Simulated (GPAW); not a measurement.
**1T-ZrSSe monolayer in an electric field**

Aim: the dipole that a field along the normal induces in 1T-ZrSSe monolayer.

Program: GPAW 26.7.0. Level of theory: GPAW, PAW setups; layer in a repeated cell with vacuum, relaxation of atoms and in-plane cell, in the first sound run; inputs show where later runs differ. Results are calculated unless marked as measured.

### Step 1. Set-up

The cell holds 3 atoms: 1 Se, 1 Zr and 1 S. Cell: a = 3.740 Å, b = 3.740 Å, c = 19.302 Å, α = 90.0°, β = 90.0°, γ = 120.0°. Vacuum lies along c.

Coordinates:

```cif
data_structure
_symmetry_space_group_name_H-M 'P 1'
_symmetry_Int_Tables_number 1
_cell_length_a 3.7400
_cell_length_b 3.7400
_cell_length_c 19.3023
_cell_angle_alpha 90.000
_cell_angle_beta 90.000
_cell_angle_gamma 120.000
_cell_volume 233.82
loop_
_atom_site_label
_atom_site_type_symbol
_atom_site_fract_x
_atom_site_fract_y
_atom_site_fract_z
_atom_site_occupancy
Se1 Se 0.66667 0.33333 0.41446 1
Zr2 Zr 0.00000 0.00000 0.50640 1
S3 S 0.33333 0.66667 0.58554 1
```

### Step 2. Relaxing the atoms

Forces are removed first; all later runs use this geometry.

The input, run.py:

```python
import json
import numpy as np
from ase import Atoms
from ase.filters import FrechetCellFilter
from ase.optimize import BFGS
from gpaw import GPAW, PW

slab = Atoms(
    ['Se', 'Zr', 'S'],
    positions=[
        [1.87000, 1.07965, 8.00000],
        [0.00000, 0.00000, 9.77468],
        [-0.00000, 2.15929, 11.30226]],
    cell=[[3.74, 0.0, 0.0], [-1.87, 3.23894, 0.0], [0.0, 0.0, 19.3023]],
    pbc=[True, True, True])

slab.calc = GPAW(mode=PW(600), xc='PBE', kpts={'size': (9, 9, 1), 'gamma': True},
                 occupations={'name': 'fermi-dirac', 'width': 0.05}, nbands='160%',
                 convergence={'density': 1e-05}, maxiter=200,
                 symmetry={'tolerance': 1e-3}, txt='slab.txt')
result = {}
# The in-plane cell is free; stress needs a cell that repeats along all three vectors
path = []
opt = BFGS(FrechetCellFilter(slab, mask=[1, 1, 0, 0, 0, 1]), maxstep=0.2)
opt.attach(lambda: path.append((slab.get_potential_energy(), slab.positions.tolist(), slab.get_forces().tolist())))
result['relaxed'] = bool(opt.run(fmax=0.02, steps=45))
result['path'] = path
result['cell'] = slab.cell.tolist()
print('in-plane lattice', slab.cell.cellpar().round(4)[[0, 1, 5]])
energy = slab.get_potential_energy()
fermi = slab.calc.get_fermi_level()
v = slab.calc.get_electrostatic_potential().mean((0, 1)) - fermi
n = slab.calc.get_pseudo_density().mean((0, 1))
L = slab.cell[2, 2]
z = np.arange(len(v)) * L / len(v)
low, high = slab.positions[:, 2].min(), slab.positions[:, 2].max()
below, above = np.interp([low - 5.8, high + 5.8], z, v)
slopes = [np.interp(x, z, np.gradient(v, z)) for x in (low - 5.8, high + 5.8)]
eps = np.array([[slab.calc.get_eigenvalues(k, s) for k in range(len(slab.calc.get_ibz_k_points()))]
                for s in range(slab.calc.get_number_of_spins())]) - fermi
top, bottom = eps[eps < 0].max(), eps[eps > 0].min()
dipole = slab.get_dipole_moment()[2]
print(f'energy {energy:.4f} eV, Fermi level {fermi:.4f} eV, dipole {dipole:.5f} e A')
print(f'potential 5.8 A off the faces, from the Fermi level: lower {below:.4f} eV, upper {above:.4f} eV')
print(f'slope of the potential there: lower {slopes[0]:.5f}, upper {slopes[1]:.5f} eV/A')
print(f'nearest levels on the mesh: {top:.4f} and {bottom:.4f} eV')
print('magnetic moment', round(slab.get_magnetic_moment(), 3))
result.update(energy=energy, fermi=fermi, dipole=dipole, below=below, above=above, slopes=slopes, edges=[top, bottom],
              z=z.tolist(), v=v.tolist(), n=n.tolist(), positions=slab.positions.tolist(),
              forces=slab.get_forces(apply_constraint=False).tolist(), moments=slab.get_magnetic_moments().tolist())
json.dump(result, open('result.json', 'w'))
```

Run with:

```bash
OMP_NUM_THREADS=1 OPENBLAS_NUM_THREADS=1 python run.py
```

The log of the run:

```text
Step          Energy          fmax
BFGS:    0      -19.212322        1.341048
BFGS:    1      -19.270822        1.126309
BFGS:    2      -19.383940        0.382368
BFGS:    3      -19.388620        0.231582
BFGS:    4      -19.391831        0.165404
BFGS:    5      -19.400975        0.162229
BFGS:    6      -19.403206        0.086214
BFGS:    7      -19.403637        0.033752
BFGS:    8      -19.403659        0.020513
BFGS:    9      -19.403671        0.007228
in-plane lattice [  3.7367   3.7367 120.    ]
energy -19.4037 eV, Fermi level -2.0067 eV, dipole 0.00418 e A
potential 5.8 A off the faces, from the Fermi level: lower 5.5273 eV, upper 5.5124 eV
slope of the potential there: lower 0.00318, upper 0.00320 eV/A
nearest levels on the mesh: -0.3470 and 0.4049 eV
magnetic moment 0.0
```

The job ended after 6.6 min (1 thread of Arm Neoverse V1, shared host; peak memory 0.37 GiB).

This step gave:

```yaml
dipole_along_the_normal: 0.004183 e·Å
levels_nearest_the_fermi_level_on_the_mesh: -0.3470, 0.4049 eV from the Fermi level
```

Electrostatic potential energy of an electron (without an applied field's), less the Fermi level, planar mean against z:

```csv
z (Å),"electrostatic potential energy of an electron (without an applied field's), less the Fermi level, planar mean (eV)"
0.0,5.52
0.5,5.52
1.0,5.52
1.5,5.52
2.0,5.53
2.5,5.53
3.0,5.53
3.5,5.53
4.0,5.53
4.5,5.53
5.0,5.53
5.5,5.52
6.0,5.47
6.5,5.24
7.0,4.15
7.5,-0.525
8.0,-13.1
8.5,-8.95
9.0,-4.95
9.5,-13.4
10.0,-14.6
10.5,-6.94
11.0,-12.1
11.5,-5.98
12.0,2.74
12.5,4.93
13.0,5.38
13.5,5.48
14.0,5.50
14.5,5.50
15.0,5.51
15.5,5.51
16.0,5.51
16.5,5.51
17.0,5.51
17.5,5.51
18.0,5.52
18.5,5.52
19.0,5.52
```

Table of pseudo valence density, planar mean by z:

```csv
z (Å),"pseudo valence density, planar mean (e/Å³)"
0.00,0
0.52,0
1.03,0
1.55,0
2.07,0
2.59,0
3.10,1.1e-6
3.62,2.1e-6
4.14,1.3e-5
4.65,5.7e-5
5.17,2.7e-4
5.69,0.00129
6.20,0.00626
6.72,0.0305
7.24,0.132
7.76,0.311
8.27,0.240
8.79,0.349
9.31,0.476
9.82,0.899
10.34,0.464
10.86,0.395
11.37,0.322
11.89,0.179
12.41,0.0422
12.93,0.00813
13.44,0.00156
13.96,3.1e-4
14.48,6.0e-5
14.99,1.2e-5
15.51,2.2e-6
16.03,9.0e-7
16.54,0
17.06,0
17.58,0
18.10,0
18.61,0
19.13,0
```

The relaxation lowered the energy of the cell by 0.192 eV (energies extrapolated to zero smearing; the optimiser's log prints free energies). The largest force left on a free atom is 0.0072 eV/Å.

### Step 3. The slab's potential

The work function is the vacuum plateau of the electrostatic potential less the Fermi level; a dipole layer lets the two faces have plateaus of their own.

This step: GPAW, PAW setups; slab in vacuum (GPAW 26.7.0).

The cell differs from the one that the last finished run ended in (c 19.302 → 19.025 Å).

run.py: that of step 2 with these lines changed.

```diff
@@ -3,4 +3,2 @@
 from ase import Atoms
-from ase.filters import FrechetCellFilter
-from ase.optimize import BFGS
 from gpaw import GPAW, PW
@@ -10,21 +8,14 @@
     positions=[
-        [1.87000, 1.07965, 8.00000],
-        [0.00000, 0.00000, 9.77468],
-        [-0.00000, 2.15929, 11.30226]],
-    cell=[[3.74, 0.0, 0.0], [-1.87, 3.23894, 0.0], [0.0, 0.0, 19.3023]],
-    pbc=[True, True, True])
+        [1.86835, 1.07870, 8.00000],
+        [-0.00000, -0.00000, 9.63753],
+        [0.00000, 2.15739, 11.02499]],
+    cell=[[3.73671, 0.0, 0.0], [-1.86835, 3.23609, 0.0], [0.0, 0.0, 19.025]],
+    pbc=[True, True, False])
 
-slab.calc = GPAW(mode=PW(600), xc='PBE', kpts={'size': (9, 9, 1), 'gamma': True},
+slab.calc = GPAW(mode=PW(400), xc='PBE', kpts={'size': (9, 9, 1), 'gamma': True},
                  occupations={'name': 'fermi-dirac', 'width': 0.05}, nbands='160%',
                  convergence={'density': 1e-05}, maxiter=200,
+                 poissonsolver={'dipolelayer': 'xy'},
                  symmetry={'tolerance': 1e-3}, txt='slab.txt')
 result = {}
-# The in-plane cell is free; stress needs a cell that repeats along all three vectors
-path = []
-opt = BFGS(FrechetCellFilter(slab, mask=[1, 1, 0, 0, 0, 1]), maxstep=0.2)
-opt.attach(lambda: path.append((slab.get_potential_energy(), slab.positions.tolist(), slab.get_forces().tolist())))
-result['relaxed'] = bool(opt.run(fmax=0.02, steps=45))
-result['path'] = path
-result['cell'] = slab.cell.tolist()
-print('in-plane lattice', slab.cell.cellpar().round(4)[[0, 1, 5]])
 energy = slab.get_potential_energy()
```

The log of the run:

```text
energy -19.3168 eV, Fermi level -1.9567 eV, dipole 0.00313 e A
potential 5.8 A off the faces, from the Fermi level: lower 5.5440 eV, upper 5.4982 eV
slope of the potential there: lower -0.00003, upper 0.00002 eV/A
nearest levels on the mesh: -0.3465 and 0.4045 eV
magnetic moment 0.0
```

The job ended after 41 s (1 thread; peak memory 0.19 GiB).

This step gave:

```
dipole along the normal                    : 0.003129 e·Å
levels nearest the Fermi level on the mesh : -0.3465, 0.4045 eV from the Fermi level
upper work function                        : 5.498 eV
lower work function                        : 5.544 eV
upper ionisation energy                    : 5.845 eV
```

Table of electrostatic potential energy of an electron (without an applied field's), less the Fermi level, planar mean by z:

z (Å), electrostatic potential energy of an electron (without an applied field's), less the Fermi level, planar mean (eV) and a bar from the least value:
```
        0        5.5 ##############################
        1        5.5 ##############################
        2        5.5 ##############################
        3        5.5 ##############################
        4        5.5 ##############################
        5        5.5 ##############################
        6        5.4 ##############################
        7        3.4 ###########################
        8      -14.7 
        9       -6.4 ############
       10      -12.0 ####
       11      -13.3 ##
       12        3.7 ###########################
       13        5.4 ##############################
       14        5.5 ##############################
       15        5.5 ##############################
       16        5.5 ##############################
       17        5.5 ##############################
       18        5.5 ##############################
```

Pseudo valence density, planar mean against z:

```csv
z (Å),"pseudo valence density, planar mean (e/Å³)"
0.00,0
0.63,0
1.27,0
1.90,0
2.54,0
3.17,0
3.81,8.3e-6
4.44,4.4e-5
5.28,5.8e-4
5.92,0.00399
6.55,0.0279
7.19,0.164
7.82,0.242
8.46,0.372
9.09,0.418
9.72,0.883
10.36,0.419
10.99,0.319
11.63,0.232
12.26,0.0435
12.89,0.00577
13.53,7.7e-4
14.37,5.5e-5
15.01,7.3e-6
15.64,1.2e-6
16.28,0
16.91,0
17.55,0
18.18,0
18.81,0
```

The layer is gapped, so the Fermi level lies somewhere inside the gap, set by smearing and numerics, and these work functions are no property of the material; the band edges below the vacuum level are. The potential is flat to 2.9e-5 eV/Å where it is read, so the vacuum is wide enough.

### Step 4. Field on

A uniform field along the normal polarises the slab; the atoms stay fixed, so this is the electronic response alone.

run.py: that of step 3 with these lines changed.

```diff
@@ -4,2 +4,3 @@
 from gpaw import GPAW, PW
+from gpaw.external import ConstantElectricField
 
@@ -18,2 +19,3 @@
                  poissonsolver={'dipolelayer': 'xy'},
+                 external=ConstantElectricField(-0.2, [0, 0, 1]),
                  symmetry={'tolerance': 1e-3}, txt='slab.txt')
```

The log of the run:

```text
energy -19.3228 eV, Fermi level -1.9489 eV, dipole -0.06317 e A
potential 5.8 A off the faces, from the Fermi level: lower 5.0378 eV, upper 5.9833 eV
slope of the potential there: lower -0.00001, upper 0.00004 eV/A
nearest levels on the mesh: -0.3418 and 0.3997 eV
magnetic moment 0.0
```

Wall time 1.7 min (1 thread); peak memory 0.28 GiB.

Numbers from this step:

```yaml
dipole_along_the_normal: -0.06317 e·Å
levels_nearest_the_fermi_level_on_the_mesh: -0.3418, 0.3997 eV from the Fermi level
potential_below_the_slab_the_applied_field_s_own_ramp_left_out: 5.038 eV from the Fermi level
potential_above_the_slab_the_applied_field_s_own_ramp_left_out: 5.983 eV from the Fermi level
```

Table of electrostatic potential energy of an electron (without an applied field's), less the Fermi level, planar mean by z:

z (Å), electrostatic potential energy of an electron (without an applied field's), less the Fermi level, planar mean (eV) and a bar from the least value:
```
      0.0        5.5 #############################
      0.5        5.0 #############################
      1.0        5.0 #############################
      1.5        5.0 #############################
      2.0        5.0 #############################
      2.5        5.0 #############################
      3.0        5.0 #############################
      3.5        5.0 #############################
      4.0        5.0 #############################
      4.5        5.0 #############################
      5.0        5.0 #############################
      5.5        5.0 #############################
      6.0        4.9 #############################
      6.5        4.6 ############################
      7.0        3.0 ##########################
      7.5       -3.7 #################
      8.0      -15.0 #
      8.5       -6.6 #############
      9.0       -6.5 #############
      9.5      -15.7 
     10.0      -11.9 #####
     10.5       -6.9 ############
     11.0      -13.1 ####
     11.5       -2.2 ###################
     12.0        4.1 ###########################
     12.5        5.6 #############################
     13.0        5.9 ##############################
     13.5        6.0 ##############################
     14.0        6.0 ##############################
     14.5        6.0 ##############################
     15.0        6.0 ##############################
     15.5        6.0 ##############################
     16.0        6.0 ##############################
     16.5        6.0 ##############################
     17.0        6.0 ##############################
     17.5        6.0 ##############################
     18.0        6.0 ##############################
     18.5        6.0 ##############################
```

Force by atom:

```csv
atom,x (eV/Å),y (eV/Å),z (eV/Å),size
Se1,0.0000,-0.0001,0.0200,0.0200
Zr2,0.0000,0.0000,-0.0633,0.0633
S3,0.0000,0.0000,0.0432,0.0432
```

The dipole is now -0.0632 e Å, against 0.0031 in the run without a field.

### Step 5. In a field

run.py: that of step 4 with these lines changed.

```diff
@@ -19,3 +19,3 @@
                  poissonsolver={'dipolelayer': 'xy'},
-                 external=ConstantElectricField(-0.2, [0, 0, 1]),
+                 external=ConstantElectricField(-0.1, [0, 0, 1]),
                  symmetry={'tolerance': 1e-3}, txt='slab.txt')
```

The log of the run:

```text
energy -19.3181 eV, Fermi level -1.9524 eV, dipole -0.03005 e A
potential 5.8 A off the faces, from the Fermi level: lower 5.2904 eV, upper 5.7402 eV
slope of the potential there: lower -0.00002, upper 0.00003 eV/A
nearest levels on the mesh: -0.3441 and 0.4020 eV
magnetic moment 0.0
```

Elapsed: 1.7 min, on 1 thread; peak memory 0.28 GiB.

Numbers from this step:

```yaml
dipole_along_the_normal: -0.03005 e·Å
levels_nearest_the_fermi_level_on_the_mesh: -0.3441, 0.4020 eV from the Fermi level
potential_below_the_slab_the_applied_field_s_own_ramp_left_out: 5.290 eV from the Fermi level
potential_above_the_slab_the_applied_field_s_own_ramp_left_out: 5.740 eV from the Fermi level
```

The electrostatic potential energy of an electron (without an applied field's), less the Fermi level, planar mean by z:

```csv
z (Å),"electrostatic potential energy of an electron (without an applied field's), less the Fermi level, planar mean (eV)"
0.0,5.52
0.5,5.29
1.0,5.29
1.5,5.29
2.0,5.29
2.5,5.29
3.0,5.29
3.5,5.29
4.0,5.29
4.5,5.29
5.0,5.29
5.5,5.27
6.0,5.19
6.5,4.84
7.0,3.20
7.5,-3.50
8.0,-14.8
8.5,-6.48
9.0,-6.44
9.5,-15.7
10.0,-11.9
10.5,-6.95
11.0,-13.2
11.5,-2.35
12.0,3.91
12.5,5.36
13.0,5.66
13.5,5.72
14.0,5.74
14.5,5.74
15.0,5.74
15.5,5.74
16.0,5.74
16.5,5.74
17.0,5.74
17.5,5.74
18.0,5.74
18.5,5.74
```

The dipole is now -0.0301 e Å, against 0.0031 in the run without a field.

### Step 6. In a field

run.py: that of step 5 with these lines changed.

```diff
@@ -19,3 +19,3 @@
                  poissonsolver={'dipolelayer': 'xy'},
-                 external=ConstantElectricField(-0.1, [0, 0, 1]),
+                 external=ConstantElectricField(-0.05, [0, 0, 1]),
                  symmetry={'tolerance': 1e-3}, txt='slab.txt')
```

The log of the run:

```text
energy -19.3170 eV, Fermi level -1.9545 eV, dipole -0.01350 e A
potential 5.8 A off the faces, from the Fermi level: lower 5.4171 eV, upper 5.6191 eV
slope of the potential there: lower -0.00002, upper 0.00003 eV/A
nearest levels on the mesh: -0.3453 and 0.4033 eV
magnetic moment 0.0
```

It took 1.8 min on 1 thread; peak memory 0.28 GiB.

### Step 7. In a field

run.py: that of step 6 with these lines changed.

```diff
@@ -19,3 +19,3 @@
                  poissonsolver={'dipolelayer': 'xy'},
-                 external=ConstantElectricField(-0.05, [0, 0, 1]),
+                 external=ConstantElectricField(0.05, [0, 0, 1]),
                  symmetry={'tolerance': 1e-3}, txt='slab.txt')
```

The log of the run:

```text
energy -19.3173 eV, Fermi level -1.9591 eV, dipole 0.01963 e A
potential 5.8 A off the faces, from the Fermi level: lower 5.6714 eV, upper 5.3776 eV
slope of the potential there: lower -0.00003, upper 0.00002 eV/A
nearest levels on the mesh: -0.3478 and 0.4057 eV
magnetic moment 0.0
```

Wall time 1.9 min (1 thread); peak memory 0.28 GiB.

The electrostatic potential energy of an electron (without an applied field's), less the Fermi level, planar mean by z:

```csv
z (Å),"electrostatic potential energy of an electron (without an applied field's), less the Fermi level, planar mean (eV)"
0.0,5.52
0.5,5.67
1.0,5.67
1.5,5.67
2.0,5.67
2.5,5.67
3.0,5.67
3.5,5.67
4.0,5.67
4.5,5.67
5.0,5.67
5.5,5.65
6.0,5.57
6.5,5.20
7.0,3.54
7.5,-3.22
8.0,-14.6
8.5,-6.34
9.0,-6.37
9.5,-15.7
10.0,-12.0
10.5,-7.09
11.0,-13.4
11.5,-2.63
12.0,3.59
12.5,5.02
13.0,5.30
13.5,5.36
14.0,5.37
14.5,5.38
15.0,5.38
15.5,5.38
16.0,5.38
16.5,5.38
17.0,5.38
17.5,5.38
18.0,5.38
18.5,5.38
```

### Step 8. Field on

run.py: that of step 7 with these lines changed.

```diff
@@ -19,3 +19,3 @@
                  poissonsolver={'dipolelayer': 'xy'},
-                 external=ConstantElectricField(0.05, [0, 0, 1]),
+                 external=ConstantElectricField(0.1, [0, 0, 1]),
                  symmetry={'tolerance': 1e-3}, txt='slab.txt')
```

The log of the run:

```text
energy -19.3187 eV, Fermi level -1.9616 eV, dipole 0.03620 e A
potential 5.8 A off the faces, from the Fermi level: lower 5.7990 eV, upper 5.2572 eV
slope of the potential there: lower -0.00004, upper 0.00002 eV/A
nearest levels on the mesh: -0.3490 and 0.4070 eV
magnetic moment 0.0
```

Elapsed: 2.7 min, on 1 thread; peak memory 0.28 GiB.

The electrostatic potential energy of an electron (without an applied field's), less the Fermi level, planar mean by z:

z (Å), electrostatic potential energy of an electron (without an applied field's), less the Fermi level, planar mean (eV) and a bar from the least value:
```
        0        5.5 ##############################
        1        5.8 ##############################
        2        5.8 ##############################
        3        5.8 ##############################
        4        5.8 ##############################
        5        5.8 ##############################
        6        5.7 ##############################
        7        3.6 ###########################
        8      -14.6 
        9       -6.3 ############
       10      -12.0 ####
       11      -13.5 ##
       12        3.5 ###########################
       13        5.2 #############################
       14        5.3 #############################
       15        5.3 #############################
       16        5.3 #############################
       17        5.3 #############################
       18        5.3 #############################
```

The dipole is now 0.0362 e Å, against 0.0031 in the run without a field.

[end of part 1 of 2]

[Logs are printed without paths, hosts, clocks, repeated set-up lines and the standing remarks that a program may print on its own settings, such as how far it seeks lower states.]

[Hosts, paths, dates, database ids (printed as entryN), source tags and the programs' standing remarks are cut or masked in the printed files.]
